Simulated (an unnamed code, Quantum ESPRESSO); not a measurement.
# LiBH4 (F-43m): zone-centre phonons

Wanted: the vibrations of LiBH4 (F-43m) at Γ, by two programs.

Calculated with Quantum ESPRESSO 7.5; DFT LDA, scalar-relativistic, plane waves, GBRV ultrasoft pseudopotentials.

### 1. Set-up

Symmetry: F-43m, No. 216, cubic system. The conventional cell has a = 5.711 Å, b = 5.711 Å, c = 5.711 Å, α = 90.00°, β = 90.00°, γ = 90.00°. Nearest to Li lie 12 H at 2.37 Å. Nearest to B lie 4 H at 1.22 Å. Nearest to H lie 1 B at 1.22 Å. Farther neighbours are not listed.

### 2. A first look

A cheap run with smearing and empty bands tells whether the crystal has a gap, which decides between fixed occupations and smearing later on.

File probe.in:

```
&CONTROL
  calculation = 'scf'
  prefix      = 'x'
  outdir      = './tmp'
  pseudo_dir  = './pseudo'
  tprnfor     = .true.
  tstress     = .true.
  verbosity   = 'high'
/
&SYSTEM
  ibrav       = 0
  nat         = 6
  ntyp        = 3
  ecutwfc     = 45.0
  ecutrho     = 270.0
  occupations = 'smearing'
  smearing    = 'gaussian'
  degauss     = 0.01
/
&ELECTRONS
  conv_thr         = 1.0d-07
  mixing_beta      = 0.7
  electron_maxstep = 100
/
ATOMIC_SPECIES
 Li      6.9400  Li.upf
 B      10.8100  B.upf
 H       1.0080  H.upf
CELL_PARAMETERS angstrom
    -2.855319000    0.000000000    2.855319000
     0.000000000    2.855319000    2.855319000
    -2.855319000    2.855319000    0.000000000
ATOMIC_POSITIONS crystal
 Li     0.000000000   0.000000000   0.000000000
 B      0.500000000   0.500000000   0.500000000
 H      0.376786670   0.376786670   0.869639990
 H      0.869639990   0.376786670   0.376786670
 H      0.376786670   0.869639990   0.376786670
 H      0.376786670   0.376786670   0.376786670
K_POINTS automatic
 6 6 6 0 0 0
```

On the command line:

```
$ OMP_NUM_THREADS=1 mpirun -n 2 pw.x -nk 2 -in probe.in > probe.out
```

What it wrote:

```text
[banners, grids, parts of the stress and lines that vanish by symmetry left out]
Program PWSCF v.7.5
     Message from routine setup:
     using ibrav=0 with symmetry is DISCOURAGED, use correct ibrav instead
[...]
kinetic-energy cutoff     =      45.0000  Ry
     charge density cutoff     =     270.0000  Ry
     scf convergence threshold =      1.0E-07
[...]
Exchange-correlation=  SLA  PZ   NOGX NOGC
                           (   1   1   0   0   0   0   0)
[...]
24 Sym. Ops. (no inversion) found
[...]
(     0          1          0      )
                  (     0          0          1      )
[...]
(  0.0000000  1.0000000  0.0000000 )
                  ( -0.0000000 -0.0000000  1.0000000 )
[...]
(     1          0         -1      )
                  (     0          0         -1      )
[...]
number of k points=    16  Gaussian smearing, width (Ry)=  0.0100
[...]
End of self-consistent calculation
[...]
the Fermi energy is     0.3621 ev
!    total energy              =     -25.38603892 Ry
[...]
convergence has been achieved in   7 iterations
[...]
atom    1 type  1   force =    -0.00000000   -0.00000000    0.00000000
     atom    2 type  2   force =     0.00000000    0.00000000   -0.00000000
     atom    3 type  3   force =    -0.00407400    0.00407400   -0.00407400
     atom    4 type  3   force =    -0.00407400   -0.00407400    0.00407400
     atom    5 type  3   force =     0.00407400    0.00407400    0.00407400
     atom    6 type  3   force =     0.00407400   -0.00407400   -0.00407400
[...]
Total force =     0.014113     Total SCF correction =     0.000045
[...]
total   stress  (Ry/bohr**3)                   (kbar)     P=      -14.92
[...]
XML data file, charge density, pseudopotentials, collected wavefunctions

   JOB DONE.
```

Wall time 3.6 s (2 MPI ranks of Intel Xeon Platinum 8488C (Sapphire Rapids), shared host); 6.5 s of CPU time.

Read from the output:

```
volume per atom   : 7.760 Å³
pressure          : -1.492 GPa
gap on the k-mesh : 5.857 eV
```

A gap of 5.9 eV opens on this mesh, so the crystal is taken as an insulator; the start stands at -1.5 GPa.

### 3. Relaxing the cell and atoms

Frequencies change by per cents with a per cent of volume, so the structure is first brought to rest at this level of theory.

File relax.in:

```
&CONTROL
  calculation   = 'vc-relax'
  prefix        = 'x'
  outdir        = './tmp'
  pseudo_dir    = './pseudo'
  tprnfor       = .true.
  tstress       = .true.
  forc_conv_thr = 2.0d-05
  etot_conv_thr = 1.0d-07
  nstep         = 40
/
&SYSTEM
  ibrav       = 0
  nat         = 6
  ntyp        = 3
  ecutwfc     = 45.0
  ecutrho     = 270.0
  occupations = 'fixed'
  nbnd        = 7
/
&ELECTRONS
  conv_thr         = 1.0d-11
  mixing_beta      = 0.7
  electron_maxstep = 100
/
&IONS
/
&CELL
  press_conv_thr = 0.1
/
ATOMIC_SPECIES
 Li      6.9400  Li.upf
 B      10.8100  B.upf
 H       1.0080  H.upf
CELL_PARAMETERS angstrom
    -2.855319000    0.000000000    2.855319000
     0.000000000    2.855319000    2.855319000
    -2.855319000    2.855319000    0.000000000
ATOMIC_POSITIONS crystal
 Li     0.000000000   0.000000000   0.000000000
 B      0.500000000   0.500000000   0.500000000
 H      0.376786670   0.376786670   0.869639990
 H      0.869639990   0.376786670   0.376786670
 H      0.376786670   0.869639990   0.376786670
 H      0.376786670   0.376786670   0.376786670
K_POINTS automatic
 6 6 6 0 0 0
```

On the command line:

```
$ OMP_NUM_THREADS=1 mpirun -n 2 pw.x -nk 2 -in relax.in > relax.out
```

What it wrote:

```text
[banners, grids, parts of the stress and lines that vanish by symmetry left out]
[banner, memory and clock lines left out]
Program PWSCF v.7.5

[...]
kinetic-energy cutoff     =      45.0000  Ry
     charge density cutoff     =     270.0000  Ry
     scf convergence threshold =      1.0E-11
[...]
energy convergence thresh.=      1.0E-07
     force convergence thresh. =      2.0E-05
     press convergence thresh. =      1.0E-01
     Exchange-correlation=  SLA  PZ   NOGX NOGC
                           (   1   1   0   0   0   0   0)
[...]
24 Sym. Ops. (no inversion) found
[...]
number of k points=    16
[...]
c_bands:  1 eigenvalues not converged
[...]
End of self-consistent calculation
[...]
highest occupied, lowest unoccupied level (ev):    -1.4220    4.4346
!    total energy              =     -25.38603892 Ry
[...]
convergence has been achieved in  11 iterations
[...]
atom    1 type  1   force =     0.00000000   -0.00000000   -0.00000000
     atom    2 type  2   force =     0.00000000    0.00000000    0.00000000
     atom    3 type  3   force =    -0.00407845    0.00407845   -0.00407845
     atom    4 type  3   force =    -0.00407845   -0.00407845    0.00407845
     atom    5 type  3   force =     0.00407845    0.00407845    0.00407845
     atom    6 type  3   force =     0.00407845   -0.00407845   -0.00407845
     Total force =     0.014128     Total SCF correction =     0.000001
[...]
total   stress  (Ry/bohr**3)                   (kbar)     P=      -14.94
[...]
number of bfgs steps    =   0
[...]
CELL_PARAMETERS (angstrom)
[...]
ATOMIC_POSITIONS (crystal)
Li              -0.0000000000        0.0000000000       -0.0000000000
B                0.5000000000        0.5000000000        0.5000000000
H                0.3764087397        0.3764087397        0.8707737808
H                0.8707737808        0.3764087397        0.3764087397
[...]
New effective cutoffs (rho, wfc):  270.87   45.20
[...]
End of self-consistent calculation
[...]
highest occupied, lowest unoccupied level (ev):    -1.3717    4.4795
!    total energy              =     -25.38646352 Ry
[...]
convergence has been achieved in   7 iterations
[...]
atom    1 type  1   force =    -0.00000000   -0.00000000   -0.00000000
     atom    2 type  2   force =     0.00000000    0.00000000   -0.00000000
     atom    3 type  3   force =    -0.00352701    0.00352701   -0.00352701
     atom    4 type  3   force =    -0.00352701   -0.00352701    0.00352701
     atom    5 type  3   force =     0.00352701    0.00352701    0.00352701
     atom    6 type  3   force =     0.00352701   -0.00352701   -0.00352701
     Total force =     0.012218     Total SCF correction =     0.000000
[...]
total   stress  (Ry/bohr**3)                   (kbar)     P=      -14.47
[...]
number of bfgs steps    =   1
[...]
WARNING: bfgs curvature condition failed, Theta= 0.872
[...]
CELL_PARAMETERS (angstrom)
[...]
ATOMIC_POSITIONS (crystal)
[...]
New effective cutoffs (rho, wfc):  272.96   45.55
[...]
End of self-consistent calculation
[...]
highest occupied, lowest unoccupied level (ev):    -1.2973    4.5438
!    total energy              =     -25.38701569 Ry
[...]
convergence has been achieved in   8 iterations
[...]
!    total energy              =     -25.38861954 Ry
[...]
convergence has been achieved in  12 iterations
[...]
Total force =     0.000159     Total SCF correction =     0.000001
[...]
total   stress  (Ry/bohr**3)                   (kbar)     P=        1.02
[...]
number of bfgs steps    =   5
[...]
New effective cutoffs (rho, wfc):  286.34   47.78
[...]
highest occupied, lowest unoccupied level (ev):    -0.8198    4.7966
!    total energy              =     -25.38862292 Ry
[...]
convergence has been achieved in   8 iterations
[...]
Total force =     0.000202     Total SCF correction =     0.000000
[...]
total   stress  (Ry/bohr**3)                   (kbar)     P=        0.11
[...]
number of bfgs steps    =   6
[...]
New effective cutoffs (rho, wfc):  286.35   47.79
[...]
highest occupied, lowest unoccupied level (ev):    -0.8191    4.7965
!    total energy              =     -25.38862296 Ry
[...]
convergence has been achieved in   6 iterations
[...]
Total force =     0.000073     Total SCF correction =     0.000000
[...]
total   stress  (Ry/bohr**3)                   (kbar)     P=        0.05
[...]
number of bfgs steps    =   7
[...]
small trust_radius: resetting bfgs history
[...]
CELL_PARAMETERS (angstrom)
[...]
ATOMIC_POSITIONS (crystal)
[...]
New effective cutoffs (rho, wfc):  286.35   47.78
[...]
End of self-consistent calculation
[...]
highest occupied, lowest unoccupied level (ev):    -0.8191    4.7963
!    total energy              =     -25.38862296 Ry
[...]
convergence has been achieved in   6 iterations
[...]
atom    5 type  3   force =     0.00000798    0.00000798    0.00000798
     atom    6 type  3   force =     0.00000798   -0.00000798   -0.00000798
     Total force =     0.000028     Total SCF correction =     0.000000
[...]
total   stress  (Ry/bohr**3)                   (kbar)     P=        0.01
[...]
bfgs converged in   9 scf cycles and   8 bfgs steps
[...]
End of BFGS Geometry Optimization
     Final enthalpy           =     -25.3886229649 Ry
     File ./tmp/x.bfgs deleted, as requested
[...]
CELL_PARAMETERS (angstrom)
[...]
ATOMIC_POSITIONS (crystal)
[...]
H                0.3728409656        0.8814771032        0.3728409656
H                0.3728409656        0.3728409656        0.3728409656
[...]
Final scf calculation at the relaxed structure.
[...]
kinetic-energy cutoff     =      45.0000  Ry
     charge density cutoff     =     270.0000  Ry
     scf convergence threshold =      1.0E-13
[...]
press convergence thresh. =      1.0E-01
     Exchange-correlation=  SLA  PZ   NOGX NOGC
                           (   1   1   0   0   0   0   0)
[...]
24 Sym. Ops. (no inversion) found
[...]
number of k points=    16
[...]
c_bands:  1 eigenvalues not converged
     c_bands:  1 eigenvalues not converged
     c_bands:  1 eigenvalues not converged
[...]
End of self-consistent calculation
[...]
highest occupied, lowest unoccupied level (ev):    -0.8190    4.7963
!    total energy              =     -25.38858774 Ry
[...]
convergence has been achieved in  13 iterations
[...]
atom    1 type  1   force =     0.00000000    0.00000000    0.00000000
     atom    2 type  2   force =    -0.00000000   -0.00000000    0.00000000
     atom    3 type  3   force =    -0.00001277    0.00001277   -0.00001277
     atom    4 type  3   force =    -0.00001277   -0.00001277    0.00001277
     atom    5 type  3   force =     0.00001277    0.00001277    0.00001277
     atom    6 type  3   force =     0.00001277   -0.00001277   -0.00001277
     Total force =     0.000044     Total SCF correction =     0.000000
[...]
total   stress  (Ry/bohr**3)                   (kbar)     P=        0.12
[...]
XML data file, charge density, pseudopotentials, collected wavefunctions
```

Elapsed: 28 s, on 2 MPI ranks; 55 s of CPU time.

The steps of the relaxation:

| step | energy less that of the first step (eV) | largest force (eV/Å) | pressure (GPa) | volume (Å³) |
| --- | --- | --- | --- | --- |
| 1 | 0.0000 | 0.1816 | -1.49 | 46.56 |
| 2 | -0.0058 | 0.1571 | -1.45 | 46.20 |
| 3 | -0.0133 | 0.1298 | -1.32 | 45.68 |
| 4 | -0.0224 | 0.0983 | -1.06 | 44.89 |
| 5 | -0.0316 | 0.0554 | -0.58 | 43.74 |
| 6 | -0.0351 | 0.0020 | 0.10 | 42.39 |
| 7 | -0.0352 | 0.0026 | 0.01 | 42.51 |
| 8 | -0.0352 | 0.0009 | 0.01 | 42.51 |
| 9 | -0.0352 | 0.0004 | 0.00 | 42.51 |
| 10 | -0.0347 | 0.0006 | 0.01 | 42.51 |

| conventional cell, symmetrised | before | after | change |
| --- | --- | --- | --- |
| a (Å) | 5.711 | 5.540 | -3.0 % |
| b (Å) | 5.711 | 5.540 | -3.0 % |
| c (Å) | 5.711 | 5.540 | -3.0 % |
| volume (Å³/atom) | 7.76 | 7.09 | -8.7 % |

The atoms that moved most (Å, as changes of fractional coordinates times the final cell):

| atom | dx | dy | dz | length |
| --- | --- | --- | --- | --- |
| H4 | -0.022 | -0.022 | 0.022 | 0.038 |
| H5 | 0.022 | 0.022 | 0.022 | 0.038 |
| H3 | -0.022 | 0.022 | -0.022 | 0.038 |
| H6 | 0.022 | -0.022 | -0.022 | 0.038 |

The last row of the table of steps is pw.x's closing run on a basis chosen anew for the final cell, so its energy can jump.

This step gave:

```
volume per atom   : 7.085 Å³
pressure          : 0.01200 GPa
gap on the k-mesh : 5.615 eV
```

The volume changes by -8.7 % from the cell with which this run began.

### 4. Self-consistent run for the response

The response is built on this ground state, so it is converged far tighter than an energy would need. With a gap, occupations are fixed, which also allows the response to an electric field.

File scf.in:

```
&CONTROL
  calculation = 'scf'
  prefix      = 'x'
  outdir      = './tmp'
  pseudo_dir  = './pseudo'
  tprnfor     = .true.
  tstress     = .true.
/
&SYSTEM
  ibrav       = 0
  nat         = 6
  ntyp        = 3
  ecutwfc     = 45.0
  ecutrho     = 270.0
  occupations = 'fixed'
  nbnd        = 7
/
&ELECTRONS
  conv_thr         = 1.0d-12
  mixing_beta      = 0.7
  electron_maxstep = 100
/
ATOMIC_SPECIES
 Li      6.9400  Li.upf
 B      10.8100  B.upf
 H       1.0080  H.upf
CELL_PARAMETERS angstrom
    -2.770048735    0.000000000    2.770048735
     0.000000000    2.770048735    2.770048735
    -2.770048735    2.770048735    0.000000000
ATOMIC_POSITIONS crystal
 Li     0.000000000   0.000000000   0.000000000
 B      0.500000000   0.500000000   0.500000000
 H      0.372840966   0.372840966   0.881477103
 H      0.881477103   0.372840966   0.372840966
 H      0.372840966   0.881477103   0.372840966
 H      0.372840966   0.372840966   0.372840966
K_POINTS automatic
 8 8 8 0 0 0
```

On the command line:

```
$ OMP_NUM_THREADS=1 mpirun -n 2 pw.x -nk 2 -in scf.in > scf.out
```

What it wrote:

```text
[banners, grids, parts of the stress and lines that vanish by symmetry left out]
[banner, memory and clock lines left out]
Program PWSCF v.7.5

[...]
kinetic-energy cutoff     =      45.0000  Ry
     charge density cutoff     =     270.0000  Ry
     scf convergence threshold =      1.0E-12
[...]
Exchange-correlation=  SLA  PZ   NOGX NOGC
                           (   1   1   0   0   0   0   0)
[...]
24 Sym. Ops. (no inversion) found
[...]
number of k points=    29
[...]
End of self-consistent calculation
[...]
highest occupied, lowest unoccupied level (ev):    -0.8192    4.7962
!    total energy              =     -25.38860011 Ry
[...]
convergence has been achieved in  12 iterations
[...]
atom    1 type  1   force =    -0.00000000    0.00000000   -0.00000000
     atom    2 type  2   force =    -0.00000000    0.00000000   -0.00000000
     atom    3 type  3   force =    -0.00002089    0.00002089   -0.00002089
     atom    4 type  3   force =    -0.00002089   -0.00002089    0.00002089
     atom    5 type  3   force =     0.00002089    0.00002089    0.00002089
     atom    6 type  3   force =     0.00002089   -0.00002089   -0.00002089
     Total force =     0.000072     Total SCF correction =     0.000000
[...]
total   stress  (Ry/bohr**3)                   (kbar)     P=        0.11
[...]
XML data file, charge density, pseudopotentials, collected wavefunctions
```

The job ended after 6 s (2 MPI ranks; 12 s of CPU time).

Numbers from this step:

```yaml
pressure: 0.01100 GPa
```

The cell stands at 0.011 GPa, close enough for phonons.

(Part 1 of 3 ends here.)

[Host names and launcher messages were left out of these logs when they were recorded.]

[Logs are printed without paths, hosts, clocks, repeated set-up lines and the standing remarks that a program may print on its own settings, such as how far it seeks lower states.]

[Hosts, paths, dates, database ids (printed as entryN), source tags and the programs' standing remarks are cut or masked in the printed files.]
